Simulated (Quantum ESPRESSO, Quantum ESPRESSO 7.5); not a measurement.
# Complex bands of BaTiO3, cubic perovskite type, lattice constant set to 4.088 Å

Aim: how fast states decay in the gap of BaTiO3, cubic perovskite type, lattice constant set to 4.088 Å.

Program: Quantum ESPRESSO 7.5. Level of theory: plane-wave DFT, LDA, PseudoDojo norm-conserving pseudopotentials. Results are calculated unless marked as measured.

**1. Starting point**

Symmetry: Pm-3m, No. 221, cubic system. The conventional cell has a = 4.088 Å, b = 4.088 Å, c = 4.088 Å, α = 90.00°, β = 90.00°, γ = 90.00°. Nearest to Ba lie 12 O at 2.89 Å. Nearest to O lie 2 Ti at 2.04 Å and 4 Ba at 2.89 Å. Nearest to Ti lie 6 O at 2.04 Å. Farther neighbours and most contacts between anions are not listed.

**2. Ground state**

pwcond needs a cell whose third axis lies along the current and stands perpendicular to the other two.

Input file scf.in:

```
&control
  prefix = 'scf'
  outdir = './out'
  pseudo_dir = './pseudo'
  calculation = 'scf'
  tprnfor = .true.
/
&system
  ibrav = 0
  nat = 5
  ntyp = 3
  ecutwfc = 76
  ecutrho = 304
  occupations = 'fixed'
  nbnd = 24
/
&electrons
  conv_thr = 1e-09
  mixing_beta = 0.6
  electron_maxstep = 120
/
ATOMIC_SPECIES
  Ba  137.3270  Ba.dojo-sr-lda-0.4.1-standard.upf
  O   15.9990  O.dojo-sr-lda-0.4.1-standard.upf
  Ti  47.8670  Ti.dojo-sr-lda-0.4.1-standard.upf
CELL_PARAMETERS angstrom
  4.08800000000000 0.00000000000000 0.00000000000000
  0.00000000000000 4.08800000000000 0.00000000000000
  0.00000000000000 0.00000000000000 4.08800000000000
ATOMIC_POSITIONS crystal
  Ba  0.000000000000 0.000000000000 0.000000000000
  O   0.500000000000 0.500000000000 0.000000000000
  Ti  0.500000000000 0.500000000000 0.500000000000
  O   0.500000000000 0.000000000000 0.500000000000
  O   0.000000000000 0.500000000000 0.500000000000
K_POINTS automatic
  6 6 6 0 0 0
```

On the command line:

```bash
> OMP_NUM_THREADS=1 mpirun -n 2 pw.x -nk 2 -in scf.in > scf.out
```

The log of the run:

```text
Program PWSCF v.7.5 starts
[citation notice left out]

     Parallel version (MPI & OpenMP), running on       2 processor cores
     Number of MPI processes:                 2
     Threads/MPI process:                     1

     MPI processes distributed on     1 nodes
[...]
Current dimensions of program PWSCF are:
     Max number of different atomic species (ntypx) = 10
     Max number of k-points (npk) =  40000
     Max angular momentum in pseudopotentials (lmaxx) =  4
     Message from routine setup:
     using ibrav=0 with symmetry is DISCOURAGED, use correct ibrav instead

     K-points division:     npool     =       2
     Subspace diagonalization in iterative solution of the eigenvalue problem:
     a serial algorithm will be used

     G-vector sticks info
     --------------------
     sticks:   dense  smooth     PW     G-vecs:    dense   smooth      PW
     Sum        1449    1449    421                41347    41347    6619

     Using Slab Decomposition

     bravais-lattice index     =            0
     lattice parameter (alat)  =       7.7252  a.u.
     unit-cell volume          =     461.0301 (a.u.)^3
     number of atoms/cell      =            5
     number of atomic types    =            3
     number of electrons       =        40.00
     number of Kohn-Sham states=           24
     kinetic-energy cutoff     =      76.0000  Ry
     charge density cutoff     =     304.0000  Ry
     scf convergence threshold =      1.0E-09
     mixing beta               =       0.6000
     number of iterations used =            8  plain     mixing
     Exchange-correlation= SLA  PW   NOGX NOGC
                           (   1   4   0   0   0   0   0)

     celldm(1)=   7.725200  celldm(2)=   0.000000  celldm(3)=   0.000000
     celldm(4)=   0.000000  celldm(5)=   0.000000  celldm(6)=   0.000000

     crystal axes: (cart. coord. in units of alat)
               a(1) = (   1.000000   0.000000   0.000000 )
               a(2) = (   0.000000   1.000000   0.000000 )
               a(3) = (   0.000000   0.000000   1.000000 )

     reciprocal axes: (cart. coord. in units 2 pi/alat)
               b(1) = (  1.000000  0.000000  0.000000 )
               b(2) = (  0.000000  1.000000  0.000000 )
               b(3) = (  0.000000  0.000000  1.000000 )

     PseudoPot. # 1 for Ba read from file:
     ./pseudo/Ba.dojo-sr-lda-0.4.1-standard.upf
     Pseudo is Norm-conserving + core correction, Zval = 10.0
     Generated using ONCVPSP code by D. R. Hamann
     Using radial grid of 1912 points,  6 beta functions with:
                l(1) =   0
                l(2) =   0
                l(3) =   1
                l(4) =   1
                l(5) =   2
                l(6) =   2

     PseudoPot. # 2 for O  read from file:
     ./pseudo/O.dojo-sr-lda-0.4.1-standard.upf
     Pseudo is Norm-conserving + core correction, Zval =  6.0
     Generated using ONCVPSP code by D. R. Hamann
     Using radial grid of  926 points,  5 beta functions with:
                l(1) =   0
                l(2) =   0
                l(3) =   1
                l(4) =   1
                l(5) =   2

     PseudoPot. # 3 for Ti read from file:
     ./pseudo/Ti.dojo-sr-lda-0.4.1-standard.upf
     Pseudo is Norm-conserving + core correction, Zval = 12.0
     Generated using ONCVPSP code by D. R. Hamann
     Using radial grid of 1568 points,  6 beta functions with:
                l(1) =   0
                l(2) =   0
                l(3) =   1
                l(4) =   1
                l(5) =   2
                l(6) =   2

     atomic species   valence    mass     pseudopotential
     Ba               10.00   137.32700     Ba( 1.00)
     O                 6.00    15.99900     O ( 1.00)
     Ti               12.00    47.86700     Ti( 1.00)

     48 Sym. Ops., with inversion, found

   Cartesian axes

     site n.     atom                  positions (alat units)
         1        Ba     tau(   1) = (   0.0000000   0.0000000   0.0000000  )
         2        O      tau(   2) = (   0.5000000   0.5000000   0.0000000  )
         3        Ti     tau(   3) = (   0.5000000   0.5000000   0.5000000  )
         4        O      tau(   4) = (   0.5000000   0.0000000   0.5000000  )
         5        O      tau(   5) = (   0.0000000   0.5000000   0.5000000  )

     number of k points=    20
                       cart. coord. in units 2pi/alat
        k(    1) = (   0.0000000   0.0000000   0.0000000), wk =   0.0092593
        k(    2) = (   0.0000000   0.0000000   0.1666667), wk =   0.0555556
        k(    3) = (   0.0000000   0.0000000   0.3333333), wk =   0.0555556
        k(    4) = (   0.0000000   0.0000000  -0.5000000), wk =   0.0277778
        k(    5) = (   0.0000000   0.1666667   0.1666667), wk =   0.1111111
        k(    6) = (   0.0000000   0.1666667   0.3333333), wk =   0.2222222
        k(    7) = (   0.0000000   0.1666667  -0.5000000), wk =   0.1111111
        k(    8) = (   0.0000000   0.3333333   0.3333333), wk =   0.1111111
        k(    9) = (   0.0000000   0.3333333  -0.5000000), wk =   0.1111111
        k(   10) = (   0.0000000  -0.5000000  -0.5000000), wk =   0.0277778
[...]
k(   20) = (  -0.5000000  -0.5000000  -0.5000000), wk =   0.0092593

     Dense  grid:    41347 G-vectors     FFT dimensions: (  45,  45,  45)

     Estimated max dynamical RAM per process >      64.54 MB

     Estimated total dynamical RAM >     118.99 MB

     Check: negative core charge=   -0.000002

     Initial potential from superposition of free atoms

     starting charge      39.9845, renormalised to      40.0000
     Starting wfcs are   27 randomized atomic wfcs

     total cpu time spent up to now is        0.9 secs

     per-process dynamical memory:    50.2 Mb

     Self-consistent Calculation

     iteration #  1     ecut=    76.00 Ry     beta= 0.60
     Davidson diagonalization with overlap
     ethr =  1.00E-02,  avg # of iterations =  2.0

     total cpu time spent up to now is        1.9 secs

     total energy              =    -273.78307749 Ry
     estimated scf accuracy    <       1.93200508 Ry

     iteration #  2     ecut=    76.00 Ry     beta= 0.60
[...]
total energy              =    -271.34862264 Ry
     estimated scf accuracy    <      23.52342184 Ry

     iteration #  3     ecut=    76.00 Ry     beta= 0.60
[...]
total energy              =    -274.81429163 Ry
     estimated scf accuracy    <       0.53525894 Ry

     iteration #  4     ecut=    76.00 Ry     beta= 0.60
[...]
total energy              =    -274.72276349 Ry
     estimated scf accuracy    <       0.32673673 Ry

     iteration #  5     ecut=    76.00 Ry     beta= 0.60
[...]
total energy              =    -274.76294573 Ry
     estimated scf accuracy    <       0.01011695 Ry

     iteration #  6     ecut=    76.00 Ry     beta= 0.60
[...]
total energy              =    -274.76564890 Ry
     estimated scf accuracy    <       0.00246755 Ry

     iteration #  7     ecut=    76.00 Ry     beta= 0.60
[...]
total energy              =    -274.76578218 Ry
     estimated scf accuracy    <       0.00020972 Ry

     iteration #  8     ecut=    76.00 Ry     beta= 0.60
[...]
total energy              =    -274.76569662 Ry
     estimated scf accuracy    <       0.00079662 Ry

     iteration #  9     ecut=    76.00 Ry     beta= 0.60
[...]
total energy              =    -274.76587346 Ry
     estimated scf accuracy    <       0.00012127 Ry

     iteration # 10     ecut=    76.00 Ry     beta= 0.60
[...]
total energy              =    -274.76588812 Ry
     estimated scf accuracy    <       0.00000270 Ry

     iteration # 11     ecut=    76.00 Ry     beta= 0.60
[...]
total energy              =    -274.76588717 Ry
     estimated scf accuracy    <       0.00000329 Ry

     iteration # 12     ecut=    76.00 Ry     beta= 0.60
[...]
total energy              =    -274.76588802 Ry
     estimated scf accuracy    <       0.00000480 Ry

     iteration # 13     ecut=    76.00 Ry     beta= 0.60
[...]
total energy              =    -274.76588838 Ry
     estimated scf accuracy    <       0.00000023 Ry

     iteration # 14     ecut=    76.00 Ry     beta= 0.60
[...]
total energy              =    -274.76588849 Ry
     estimated scf accuracy    <       0.00000011 Ry

     iteration # 15     ecut=    76.00 Ry     beta= 0.60
[...]
total energy              =    -274.76588848 Ry
     estimated scf accuracy    <       0.00000002 Ry

     iteration # 16     ecut=    76.00 Ry     beta= 0.60
[...]
total energy              =    -274.76588849 Ry
     estimated scf accuracy    <          1.1E-09 Ry

     iteration # 17     ecut=    76.00 Ry     beta= 0.60
[...]
End of self-consistent calculation

          k = 0.0000 0.0000 0.0000 (  5137 PWs)   bands (ev):

   -47.0818 -23.5957 -23.5957 -23.5957 -15.7202  -7.2456  -6.5296  -6.5296
    -0.8315  -0.8315  -0.8315   6.8174   6.8174   6.8174   8.1247   8.1247
     8.1247   8.9531   8.9531   8.9531  10.7333  10.7333  10.7333  12.7398

          k = 0.0000 0.0000 0.1667 (  5165 PWs)   bands (ev):

   -47.0816 -23.6054 -23.5954 -23.5954 -15.6992  -7.2513  -6.5219  -6.5157
    -0.7977  -0.7977  -0.7430   6.4229   6.7594   6.7594   7.8493   7.8493
     7.9120   8.3596   8.7815   8.7815  10.7651  11.2192  11.2192  12.7409

          k = 0.0000 0.0000 0.3333 (  5170 PWs)   bands (ev):

   -47.0813 -23.6246 -23.5946 -23.5946 -15.6568  -7.3298  -6.5065  -6.4037
    -0.7277  -0.7277  -0.5703   5.6617   6.5868   6.5868   7.4853   7.4853
     7.5431   7.5549   8.5356   8.5356  10.8306  11.9959  11.9959  12.7432

          k = 0.0000 0.0000-0.5000 (  5110 PWs)   bands (ev):

   -47.0811 -23.6341 -23.5942 -23.5942 -15.6352  -7.3905  -6.4987  -6.3178
    -0.6916  -0.6916  -0.4859   5.2960   6.4717   6.4717   7.2434   7.3710
     7.3710   7.3798   8.4318   8.4318  10.8646  12.3426  12.3426  12.7445

          k = 0.0000 0.1667 0.1667 (  5159 PWs)   bands (ev):

   -47.0815 -23.6051 -23.6048 -23.5950 -15.6799  -7.2241  -6.5284  -6.5030
    -0.8374  -0.7623  -0.6468   6.2087   6.5473   6.7284   7.2888   7.6104
     8.0454   8.1495   8.5581   8.6509  11.1837  11.2907  11.4649  13.0428

          k = 0.0000 0.1667 0.3333 (  5168 PWs)   bands (ev):

   -47.0811 -23.6240 -23.6041 -23.5942 -15.6408  -7.2391  -6.5010  -6.4351
    -0.7969  -0.6893  -0.5817   5.5889   6.3256   6.6036   6.6491   7.2742
     7.6666   8.1149   8.2433   8.4743  11.2742  12.0040  12.0599  13.1317

[...]
highest occupied, lowest unoccupied level (ev):     9.1410   10.7333

!    total energy              =    -274.76588849 Ry
     estimated scf accuracy    <          4.1E-10 Ry

     The total energy is the sum of the following terms:
     one-electron contribution =     -77.20620956 Ry
     hartree contribution      =      60.65029416 Ry
     xc contribution           =     -55.21608001 Ry
     ewald contribution        =    -202.99389308 Ry

     convergence has been achieved in  17 iterations

     Forces acting on atoms (cartesian axes, Ry/au):

     atom    1 type  1   force =     0.00000000    0.00000000    0.00000000
     atom    2 type  2   force =     0.00000000    0.00000000    0.00000000
     atom    3 type  3   force =     0.00000000    0.00000000    0.00000000
     atom    4 type  2   force =     0.00000000    0.00000000    0.00000000
     atom    5 type  2   force =     0.00000000    0.00000000    0.00000000

     Total force =     0.000000     Total SCF correction =     0.000000

[...]
=------------------------------------------------------------------------------=
   JOB DONE.
=------------------------------------------------------------------------------=
```

The job ended after 20 s (2 MPI ranks of Intel Xeon Platinum 8488C (Sapphire Rapids), shared host; peak memory 0.21 GiB; 40 s of CPU time).

This step gave:

```
free energy                          : -3738.3804 eV
valence top, on the run's zero       : 9.141 eV
conduction bottom, on the run's zero : 10.73 eV
gap by band count                    : 1.592 eV
```

The program's own clock; routines nest. Time by routine:

```csv
routine,wall time (s),calls
PWSCF,19.5,1
electrons,18.46,1
c_bands,15.92,17
cegterg,13.43,170
h_psi,11.06,799
fftw,9.01,24458
vloc_psi,8.9,799
sum_band,2.34,17
calbec,1.2,839
h_psi:calbec,1.13,799
add_vuspsi,0.93,799
init_run,0.77,1
init_us_2,0.68,360
wfcinit,0.47,1
```

The run needed 17 iterations to bring the estimated error under 1e-09 Ry.

[end of part 1 of 3]

[Logs are printed without paths, hosts, clocks, repeated set-up lines and the standing remarks that a program may print on its own settings, such as how far it seeks lower states.]

[Hosts, paths, dates, database ids (printed as entryN), source tags and the programs' standing remarks are cut or masked in the printed files.]

[Maps of the electrostatic potential energy from the unnamed code leave out the sawtooth potential of an applied field or a dipole correction, so their vacuum need not be flat; planar profiles and work functions include it.]
